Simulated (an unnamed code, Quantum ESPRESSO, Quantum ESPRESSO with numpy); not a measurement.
# Quantum ESPRESSO and the unnamed code on the carriers of CeO2 (invented, started as CdI2), part 3 of 4

Aim: do two plane-wave programs agree on the gap, masses and deformation potentials of CeO2 (invented, started as CdI2)?

Quantum ESPRESSO 7.5 and the unnamed code; DFT PBE, scalar-relativistic, plane waves, SSSP efficiency pseudopotentials (the session's first sound run).

So far, gap on the ground-state mesh (eV): step 2 (ground state, Quantum ESPRESSO) 2.30. Also hole density-of-states mass at 300 K (m_e): step 5 (transport from the interpolated bands, Quantum ESPRESSO) 20.3.

### 6. Deformation potentials, Quantum ESPRESSO

Levels of different cells share no zero. Differences between bands need none; single edges are taken against the potential at the nuclei.

Numbers from this step:

```
modulus for uniform scaling (Voigt)     : 66.8 GPa
conduction volume potential             : -1.386 eV, from the electrostatic potential at the nuclei
valence volume potential                : 1.407 eV, from the electrostatic potential at the nuclei
volume deformation potential of the gap : -2.793 eV, dE_gap/dlnV
```

Central differences at +-0.01; hydro per unit volume strain; mean over a degenerate set; potential at the nuclei: smooth potential under a Gaussian of 0.2 Å, mean over atoms; neither reference gives absolute potentials. Deformation, by row:

```csv
strain,band,point,kx (Å⁻¹),ky (Å⁻¹),kz (Å⁻¹),"dE/d(strain), from the electrostatic potential at the nuclei (eV)",the same from the deepest semicore band (eV),lowest branch less the mean (eV),highest branch less the mean (eV)
hydro,conduction,A,0,0,-0.58,-1.386,-,-,-
hydro,conduction,M,-0.867,0.501,0,-1.548,-,-,-
hydro,valence,"(0.22,0.22,-0.5)",-0.748,0,-0.58,1.407,-,-,-
```

One per cent more volume, by uniform scaling, moves the gap of 2.30 eV by -28 meV.

### 7. Zone-centre phonons and dielectric response, Quantum ESPRESSO

The response to fields and displacements at Γ gives ε∞, the Born charges and the optical modes.

This step: DFT PBE, scalar-relativistic, plane waves, SSSP efficiency pseudopotentials (Quantum ESPRESSO 7.5).

Contents of ph.in:

```
phonons
&inputph
   prefix = 'x'
   outdir = './tmp'
   fildyn = 'g.dyn'
   tr2_ph = 1.0d-16
   epsil = .true.
/
0.000000000 0.000000000 0.000000000
```

Contents of scf.in:

```
&control
   calculation = 'scf'
   prefix = 'x'
   outdir = './tmp'
   pseudo_dir = './pseudo'
   tprnfor = .true.
   tstress = .true.
/
&system
   ibrav = 0
   nat = 3
   ntyp = 2
   ecutwfc = 60.0
   ecutrho = 480.0
   occupations = 'fixed'
   nbnd = 14
/
&electrons
   conv_thr = 1.0d-12
   mixing_beta = 0.7
   electron_maxstep = 100
/
ATOMIC_SPECIES
 Ce    140.1160  Ce.upf
 O      15.9990  O.upf
CELL_PARAMETERS angstrom
     3.621493131    0.000000000    0.000000000
    -1.810746566    3.136305051    0.000000000
     0.000000000    0.000000000    5.416138887
ATOMIC_POSITIONS crystal
 Ce     0.000000000   0.000000000   0.000000000
 O      0.333333333   0.666666667   0.167208150
 O      0.666666667   0.333333333   0.832791850
K_POINTS automatic
 9 9 4 0 0 0
```

Launch:

```bash
> OMP_NUM_THREADS=1 mpirun -n 4 ph.x -nk 4 -in ph.in > ph.out
```

Output:

```text
[banner, memory and clock lines left out]
Program PHONON v.7.5

     ./tmp/x.save/

     file Ce.upf: wavefunction(s)  6S 0P 5D 0D 4F 0F renormalized
     file O.upf: wavefunction(s)  2P renormalized

     IMPORTANT: XC functional enforced from input :
     Exchange-correlation= PBE
                           (   1   4   3   4   0   0   0)
     Any further DFT definition will be discarded
     Please, verify this is what you really want

     G-vector sticks info

     Reading collected, re-writing distributed wavefunctions in ./tmp/

     Number and degeneracy of irreps per q-point
       N         xq(1)         xq(2)         xq(3)   N irreps
       1   0.000000000   0.000000000   0.000000000       6
        1   2   1   1   2   2

     Calculation of q =    0.0000000   0.0000000   0.0000000

     phonons

     bravais-lattice index     =            0
     lattice parameter (alat)  =       6.8436  a.u.
     unit-cell volume          =     415.1379 (a.u.)^3
     number of atoms/cell      =            3
     number of atomic types    =            2
     kinetic-energy cut-off    =      60.0000  Ry
     charge density cut-off    =     480.0000  Ry
     convergence threshold     =      1.0E-16
     beta                      =       0.7000
     number of iterations used =            4
     Exchange-correlation= PBE
                           (   1   4   3   4   0   0   0)

     celldm(1)=    6.84363  celldm(2)=    0.00000  celldm(3)=    0.00000
     celldm(4)=    0.00000  celldm(5)=    0.00000  celldm(6)=    0.00000

     crystal axes: (cart. coord. in units of alat)
               a(1) = (  1.0000  0.0000  0.0000 )
               a(2) = ( -0.5000  0.8660  0.0000 )
               a(3) = (  0.0000  0.0000  1.4956 )

     reciprocal axes: (cart. coord. in units 2 pi/alat)
               b(1) = (  1.0000  0.5774 -0.0000 )
               b(2) = (  0.0000  1.1547  0.0000 )
               b(3) = (  0.0000 -0.0000  0.6686 )

     Atoms inside the unit cell:

     Cartesian axes

     site n.  atom      mass           positions (alat units)
        1  Ce    140.1160   tau(    1) = (    0.00000    0.00000    0.00000  )
        2  O      15.9990   tau(    2) = (   -0.00000    0.57735    0.25007  )
        3  O      15.9990   tau(    3) = (    0.50000    0.28868    1.24549  )

     Computing dynamical matrix for
                    q = (   0.0000000   0.0000000   0.0000000 )

     13 Sym.Ops. (with q -> -q+G )

     G cutoff =  569.4486  (  73685 G-vectors)     FFT grid: ( 48, 48, 72)
     G cutoff =  284.7243  (  26067 G-vectors)  smooth grid: ( 36, 36, 54)
     number of k points=    43
                       cart. coord. in units 2pi/alat
        k(    1) = (   0.0000000   0.0000000   0.0000000), wk =   0.0061728
        k(    2) = (   0.0000000   0.0000000   0.1671621), wk =   0.0123457
        k(    3) = (   0.0000000   0.0000000  -0.3343242), wk =   0.0061728
        k(    4) = (   0.0000000   0.1283001   0.0000000), wk =   0.0370370
        k(    5) = (   0.0000000   0.1283001   0.1671621), wk =   0.0370370
        k(    6) = (   0.0000000   0.1283001  -0.3343242), wk =   0.0370370
        k(    7) = (   0.0000000   0.2566001   0.0000000), wk =   0.0370370
        k(    8) = (   0.0000000   0.2566001   0.1671621), wk =   0.0370370
        k(    9) = (   0.0000000   0.2566001  -0.3343242), wk =   0.0370370
        k(   10) = (   0.0000000   0.3849002   0.0000000), wk =   0.0370370
        k(   11) = (   0.0000000   0.3849002   0.1671621), wk =   0.0370370
        k(   12) = (   0.0000000   0.3849002  -0.3343242), wk =   0.0370370
        k(   13) = (   0.0000000   0.5132002   0.0000000), wk =   0.0370370
        k(   14) = (   0.0000000   0.5132002   0.1671621), wk =   0.0370370
        k(   15) = (   0.0000000   0.5132002  -0.3343242), wk =   0.0370370
        k(   16) = (   0.1111111   0.1924501   0.0000000), wk =   0.0370370
[...]
k(   36) = (   0.3333333   0.5773503  -0.3343242), wk =   0.0123457
        k(   37) = (   0.0000000   0.1283001  -0.1671621), wk =   0.0370370
        k(   38) = (   0.0000000   0.2566001  -0.1671621), wk =   0.0370370
        k(   39) = (   0.0000000   0.3849002  -0.1671621), wk =   0.0370370
        k(   40) = (   0.0000000   0.5132002  -0.1671621), wk =   0.0370370
        k(   41) = (  -0.1111111   0.3207501  -0.1671621), wk =   0.0740741
        k(   42) = (  -0.1111111   0.4490502  -0.1671621), wk =   0.0740741
        k(   43) = (  -0.2222222   0.5132002  -0.1671621), wk =   0.0740741

     PseudoPot. # 1 for Ce read from file:
     ./pseudo/Ce.upf
     Pseudo is Projector augmented-wave + core cor, Zval = 12.0
     Shape of augmentation charge: BESSEL
     Using radial grid of 1102 points,  8 beta functions with:
                l(1) =   0
                l(2) =   0
                l(3) =   1
                l(4) =   1
                l(5) =   2
                l(6) =   2
                l(7) =   3
                l(8) =   3
     Q(r) pseudized with 0 coefficients

     PseudoPot. # 2 for O  read from file:
     ./pseudo/O.upf
     Pseudo is Projector augmented-wave + core cor, Zval =  6.0
     Shape of augmentation charge: BESSEL
     Using radial grid of 1095 points,  4 beta functions with:
                l(1) =   0
                l(2) =   0
                l(3) =   1
                l(4) =   1
     Q(r) pseudized with 0 coefficients

     Mode symmetry, D_3d (-3m)  point group:

     Electric field:
     Dielectric constant
     Born effective charges as d Force / d E

     Atomic displacements:
     There are    6 irreducible representations

     Representation     1      1 modes -  To be done

     Representation     2      2 modes -  To be done

     Representation     3      1 modes -  To be done

     Representation     4      1 modes -  To be done

     Representation     5      2 modes -  To be done

     Representation     6      2 modes -  To be done

     Alpha used in Ewald sum =   2.8000

     Electric Fields Calculation

      thresh= 1.000E-02 alpha_mix =  0.700 |ddv_scf|^2 =  1.038E-06

      thresh= 1.019E-04 alpha_mix =  0.700 |ddv_scf|^2 =  4.008E-06

      thresh= 2.002E-04 alpha_mix =  0.700 |ddv_scf|^2 =  1.331E-07

      thresh= 3.649E-05 alpha_mix =  0.700 |ddv_scf|^2 =  2.228E-08

      thresh= 1.493E-05 alpha_mix =  0.700 |ddv_scf|^2 =  8.379E-11

      thresh= 9.153E-07 alpha_mix =  0.700 |ddv_scf|^2 =  1.421E-12

      thresh= 1.192E-07 alpha_mix =  0.700 |ddv_scf|^2 =  4.024E-14

      thresh= 2.006E-08 alpha_mix =  0.700 |ddv_scf|^2 =  3.799E-15

      thresh= 6.163E-09 alpha_mix =  0.700 |ddv_scf|^2 =  2.412E-17

     End of electric fields calculation

          Dielectric constant in cartesian axis

          (       5.795299419       0.000000001       0.000000000 )
          (       0.000000001       5.795299419      -0.000000000 )
          (       0.000000000       0.000000000       2.231571675 )

          Effective charges (d Force / dE) in cartesian axis without acoustic sum rule applied (asr)

           atom    1  Ce    Mean Z*:        4.91169
      Ex  (        6.45868       -0.00000       -0.00000 )
      Ey  (       -0.00000        6.45868        0.00000 )
      Ez  (        0.00000        0.00000        1.81770 )
           atom    2  O     Mean Z*:       -2.46118
      Ex  (       -3.23472       -0.00000        0.00000 )
      Ey  (       -0.00000       -3.23472        0.00000 )
      Ez  (        0.00000        0.00000       -0.91410 )
           atom    3  O     Mean Z*:       -2.46118
      Ex  (       -3.23472       -0.00000        0.00000 )
      Ey  (       -0.00000       -3.23472        0.00000 )
      Ez  (        0.00000        0.00000       -0.91410 )

          Effective charges Sum: Mean:       -0.01067
             -0.01076       -0.00000        0.00000
             -0.00000       -0.01076        0.00000
             -0.00000        0.00000       -0.01049

          Effective charges (d Force / dE) in cartesian axis with asr applied:
           atom    1  Ce    Mean Z*:        4.91525
      E*x (        6.46227        0.00000       -0.00000 )
      E*y (        0.00000        6.46227        0.00000 )
      E*z (        0.00000        0.00000        1.82120 )
           atom    2  O     Mean Z*:       -2.45762
      E*x (       -3.23113       -0.00000        0.00000 )
      E*y (       -0.00000       -3.23113       -0.00000 )
      E*z (        0.00000       -0.00000       -0.91060 )
           atom    3  O     Mean Z*:       -2.45762
      E*x (       -3.23113       -0.00000        0.00000 )
      E*y (       -0.00000       -3.23113       -0.00000 )
      E*z (        0.00000        0.00000       -0.91060 )

     Representation #   1 mode #   1

     Self-consistent Calculation

      thresh= 1.000E-02 alpha_mix =  0.700 |ddv_scf|^2 =  8.588E-06

      thresh= 2.930E-04 alpha_mix =  0.700 |ddv_scf|^2 =  4.014E-05

      thresh= 6.336E-04 alpha_mix =  0.700 |ddv_scf|^2 =  2.113E-05

      thresh= 4.596E-04 alpha_mix =  0.700 |ddv_scf|^2 =  2.019E-09

      thresh= 4.494E-06 alpha_mix =  0.700 |ddv_scf|^2 =  1.025E-09

      thresh= 3.201E-06 alpha_mix =  0.700 |ddv_scf|^2 =  1.938E-11

      thresh= 4.403E-07 alpha_mix =  0.700 |ddv_scf|^2 =  3.482E-12

[...]
End of self-consistent calculation

     Convergence has been achieved

     Representation #   2 modes #   2   3

     Self-consistent Calculation

[...]
End of self-consistent calculation

     Convergence has been achieved

     Representation #   3 mode #   4

     Self-consistent Calculation

[...]
End of self-consistent calculation

     Convergence has been achieved

     Representation #   4 mode #   5

     Self-consistent Calculation

[...]
End of self-consistent calculation

     Convergence has been achieved

     Representation #   5 modes #   6   7

     Self-consistent Calculation

[...]
thresh= 1.375E-09 alpha_mix =  0.700 |ddv_scf|^2 =  1.551E-17

     End of self-consistent calculation

     Convergence has been achieved

     Representation #   6 modes #   8   9

     Self-consistent Calculation

      thresh= 1.000E-02 alpha_mix =  0.700 |ddv_scf|^2 =  3.571E-07

      thresh= 5.975E-05 alpha_mix =  0.700 |ddv_scf|^2 =  3.966E-08

      thresh= 1.992E-05 alpha_mix =  0.700 |ddv_scf|^2 =  5.782E-11

      thresh= 7.604E-07 alpha_mix =  0.700 |ddv_scf|^2 =  7.346E-13

      thresh= 8.571E-08 alpha_mix =  0.700 |ddv_scf|^2 =  2.790E-14

      thresh= 1.670E-08 alpha_mix =  0.700 |ddv_scf|^2 =  2.872E-16

      thresh= 1.695E-09 alpha_mix =  0.700 |ddv_scf|^2 =  1.646E-17

     End of self-consistent calculation

     Convergence has been achieved

     Number of q in the star =    1
     List of q in the star:
          1   0.000000000   0.000000000   0.000000000

          Dielectric constant in cartesian axis

          (       5.795299419       0.000000001       0.000000000 )
          (       0.000000001       5.795299419      -0.000000000 )
          (       0.000000000       0.000000000       2.231571675 )

          Effective charges (d Force / dE) in cartesian axis without acoustic sum rule applied (asr)

           atom    1  Ce    Mean Z*:        4.91169
      Ex  (        6.45868       -0.00000       -0.00000 )
      Ey  (       -0.00000        6.45868        0.00000 )
      Ez  (        0.00000        0.00000        1.81770 )
           atom    2  O     Mean Z*:       -2.46118
      Ex  (       -3.23472       -0.00000        0.00000 )
      Ey  (       -0.00000       -3.23472        0.00000 )
      Ez  (        0.00000        0.00000       -0.91410 )
           atom    3  O     Mean Z*:       -2.46118
      Ex  (       -3.23472       -0.00000        0.00000 )
      Ey  (       -0.00000       -3.23472        0.00000 )
      Ez  (        0.00000        0.00000       -0.91410 )

          Effective charges Sum: Mean:       -0.01067
             -0.01076       -0.00000        0.00000
             -0.00000       -0.01076        0.00000
             -0.00000        0.00000       -0.01049

          Effective charges (d Force / dE) in cartesian axis with asr applied:
           atom    1  Ce    Mean Z*:        4.91525
      E*x (        6.46227        0.00000       -0.00000 )
      E*y (        0.00000        6.46227        0.00000 )
      E*z (        0.00000        0.00000        1.82120 )
           atom    2  O     Mean Z*:       -2.45762
      E*x (       -3.23113       -0.00000        0.00000 )
      E*y (       -0.00000       -3.23113       -0.00000 )
      E*z (        0.00000       -0.00000       -0.91060 )
           atom    3  O     Mean Z*:       -2.45762
      E*x (       -3.23113       -0.00000        0.00000 )
      E*y (       -0.00000       -3.23113       -0.00000 )
      E*z (        0.00000        0.00000       -0.91060 )

     Diagonalizing the dynamical matrix

     q = (    0.000000000   0.000000000   0.000000000 )

 **************************************************************************
     freq (    1) =      -0.111251 [THz] =      -3.710942 [cm-1]
     freq (    2) =       0.040366 [THz] =       1.346473 [cm-1]
     freq (    3) =       0.040366 [THz] =       1.346473 [cm-1]
     freq (    4) =       8.305015 [THz] =     277.025484 [cm-1]
     freq (    5) =       8.305015 [THz] =     277.025484 [cm-1]
     freq (    6) =       9.758847 [THz] =     325.520111 [cm-1]
     freq (    7) =       9.758847 [THz] =     325.520111 [cm-1]
     freq (    8) =      10.465569 [THz] =     349.093820 [cm-1]
     freq (    9) =      12.709451 [THz] =     423.941638 [cm-1]
 **************************************************************************

     Mode symmetry, D_3d (-3m)  point group:

     freq (   1-   1) =         -3.7  [cm-1]   --> A_2u L_2'       I
     freq (   2-   3) =          1.3  [cm-1]   --> E_u  L_3'       I
     freq (   4-   5) =        277.0  [cm-1]   --> E_u  L_3'       I
     freq (   6-   7) =        325.5  [cm-1]   --> E_g  L_3        R
     freq (   8-   8) =        349.1  [cm-1]   --> A_2u L_2'       I
     freq (   9-   9) =        423.9  [cm-1]   --> A_1g L_1        R
```

ε∞:

```
5.80 0.00 0.00
0.00 5.80 0.00
0.00 0.00 2.23
```

Born charge (rows field, columns displacement), before the sum rule (e), principal values of the symmetric part by kind of site:

```csv
atom,atoms with these values,low,middle,high,mean
Ce1,1,1.82,6.46,6.46,4.91
O2,2,-3.23,-3.23,-0.91,-2.46
```

In full for O2:

```
-3.23  0.00  0.00
 0.00 -3.23  0.00
 0.00  0.00 -0.91
```

Normalised displacements of the dynamical-matrix file; no sum rule. Modes at Γ, with each element's share of the kinetic energy:

```csv
mode,frequency (cm⁻¹),symmetry,Ce %,O %
1,-3.7,A_2u L_2' I,81,19
2,1.3,E_u L_3' I,81,19
3,1.3,E_u L_3' I,81,19
4,277.0,E_u L_3' I,19,81
5,277.0,E_u L_3' I,19,81
6,325.5,E_g L_3 R,0,100
7,325.5,E_g L_3 R,0,100
8,349.1,A_2u L_2' I,19,81
9,423.9,A_1g L_1 R,0,100
```

Displacements in mode 5 (277.0 cm⁻¹), the largest set to 1:
```
Ce1  0.20  0.23  0.00
O2  -0.86 -1.00  0.00
O3  -0.86 -1.00  0.00
```

Displacements in mode 7 (325.5 cm⁻¹), the largest set to 1:
```
Ce1  0.00  0.00  0.00
O2  -0.86 -1.00  0.00
O3   0.86  1.00  0.00
```

The principal values of the ε∞ are 2.23, 5.80 and 5.80. Mean Born charge (rows field, columns displacement), before the sum rule: Ce1 4.91, O2 -2.46 e.

### 8. Modes, infrared intensities and the static constant, Quantum ESPRESSO

The dynamical matrix is diagonalised with the sum rule, and the modes' dipoles give the ionic part of the static constant.

Contents of dynmat.in:

```
&input
   fildyn = 'g.dyn'
   asr = 'simple'
   fileig = 'dynmat.eig'
   lperm = .true.
/
```

Launch:

```bash
> dynmat.x -in dynmat.in > dynmat.out
```

Output:

```text
[banner, memory and clock lines left out]
Program DYNMAT v.7.5

     Reading Dynamical Matrix from file g.dyn
     ...Force constants read
     ...epsilon and Z* read
     A direction for q was not specified:TO-LO splitting will be absent

     Polarizability (A^3 units)
     multiply by 0.454037 for Clausius-Mossotti correction
        23.474785    0.000000    0.000000
         0.000000   23.474785    0.000000
         0.000000   -0.000000    6.029004

     IR activities are in (D/A)^2/amu units

# mode   [cm-1]    [THz]      IR
    1     -0.00   -0.0000    0.0000
    2      0.00    0.0000    0.0000
    3      0.00    0.0000    0.0000
    4    277.02    8.3049   36.9866
    5    277.02    8.3049   36.9866
    6    325.52    9.7588    0.0000
    7    325.52    9.7588    0.0000
    8    349.17   10.4678    2.9376
    9    424.02   12.7117    0.0000

Electronic dielectric permittivity tensor (relative, adimensional)
         5.795299    0.000000    0.000000
         0.000000    5.795299    0.000000
         0.000000   -0.000000    2.231572

 ... with zone-center polar mode contributions
        22.505172    0.000000    0.000000
         0.000000   22.505172   -0.000000
         0.000000   -0.000000    3.066934

0     0.159415  -0.000000   )
 (  0.000000   0.000000     0.000000   0.000000    -0.698064   0.000000   )
 ( -0.000000   0.000000    -0.000000   0.000000    -0.698064   0.000000   )
     freq (    9) =      12.711731 [THz] =     424.017698 [cm-1]
 (  0.000000   0.000000     0.000000   0.000000     0.000000   0.000000   )
 (  0.000000   0.000000     0.000000   0.000000    -0.707107   0.000000   )
 ( -0.000000   0.000000    -0.000000   0.000000     0.707107   0.000000   )
 **************************************************************************
```

Unit eigenvectors of the mass-weighted matrix after the sum rule; no LO-TO term. Modes at Γ, with each element's share of the kinetic energy:

```csv
mode,frequency (cm⁻¹),symmetry,Ce %,O %
1,0.0,A_2u L_2' I,81,19
2,0.0,E_u L_3' I,81,19
3,0.0,E_u L_3' I,81,19
4,277.0,E_u L_3' I,19,81
5,277.0,E_u L_3' I,19,81
6,325.5,E_g L_3 R,0,100
7,325.5,E_g L_3 R,0,100
8,349.2,A_2u L_2' I,19,81
9,424.0,A_1g L_1 R,0,100
```

Each mode apart, no LO-TO term. Lines of the infrared spectrum (strongest = 100):

```csv
position (cm⁻¹),lines merged,label,"IR intensity, relative"
277,2,E_u L_3' I,100
326,2,E_g L_3 R,0.0
349,1,A_2u L_2' I,4.0
424,1,A_1g L_1 R,0.0
```

ε₀ (ions relaxed, fixed cell):

```
22.51  0.00  0.00
 0.00 22.51  0.00
 0.00  0.00  3.07
```

The highest mode in this list at Γ, 424.0 cm⁻¹, is mostly motion of O (100 % of the kinetic energy). The strongest infrared line lies at 277 cm⁻¹ (E_u L_3' I).

(Part 3 of 4 ends here.)

[Launcher and loader lines and one remark on files are left out of these logs.]

[Logs are printed without paths, hosts, clocks, repeated set-up lines and the standing remarks that a program may print on its own settings, such as how far it seeks lower states.]

[Hosts, paths, dates, database ids (printed as entryN), source tags and the programs' standing remarks are cut or masked in the printed files.]
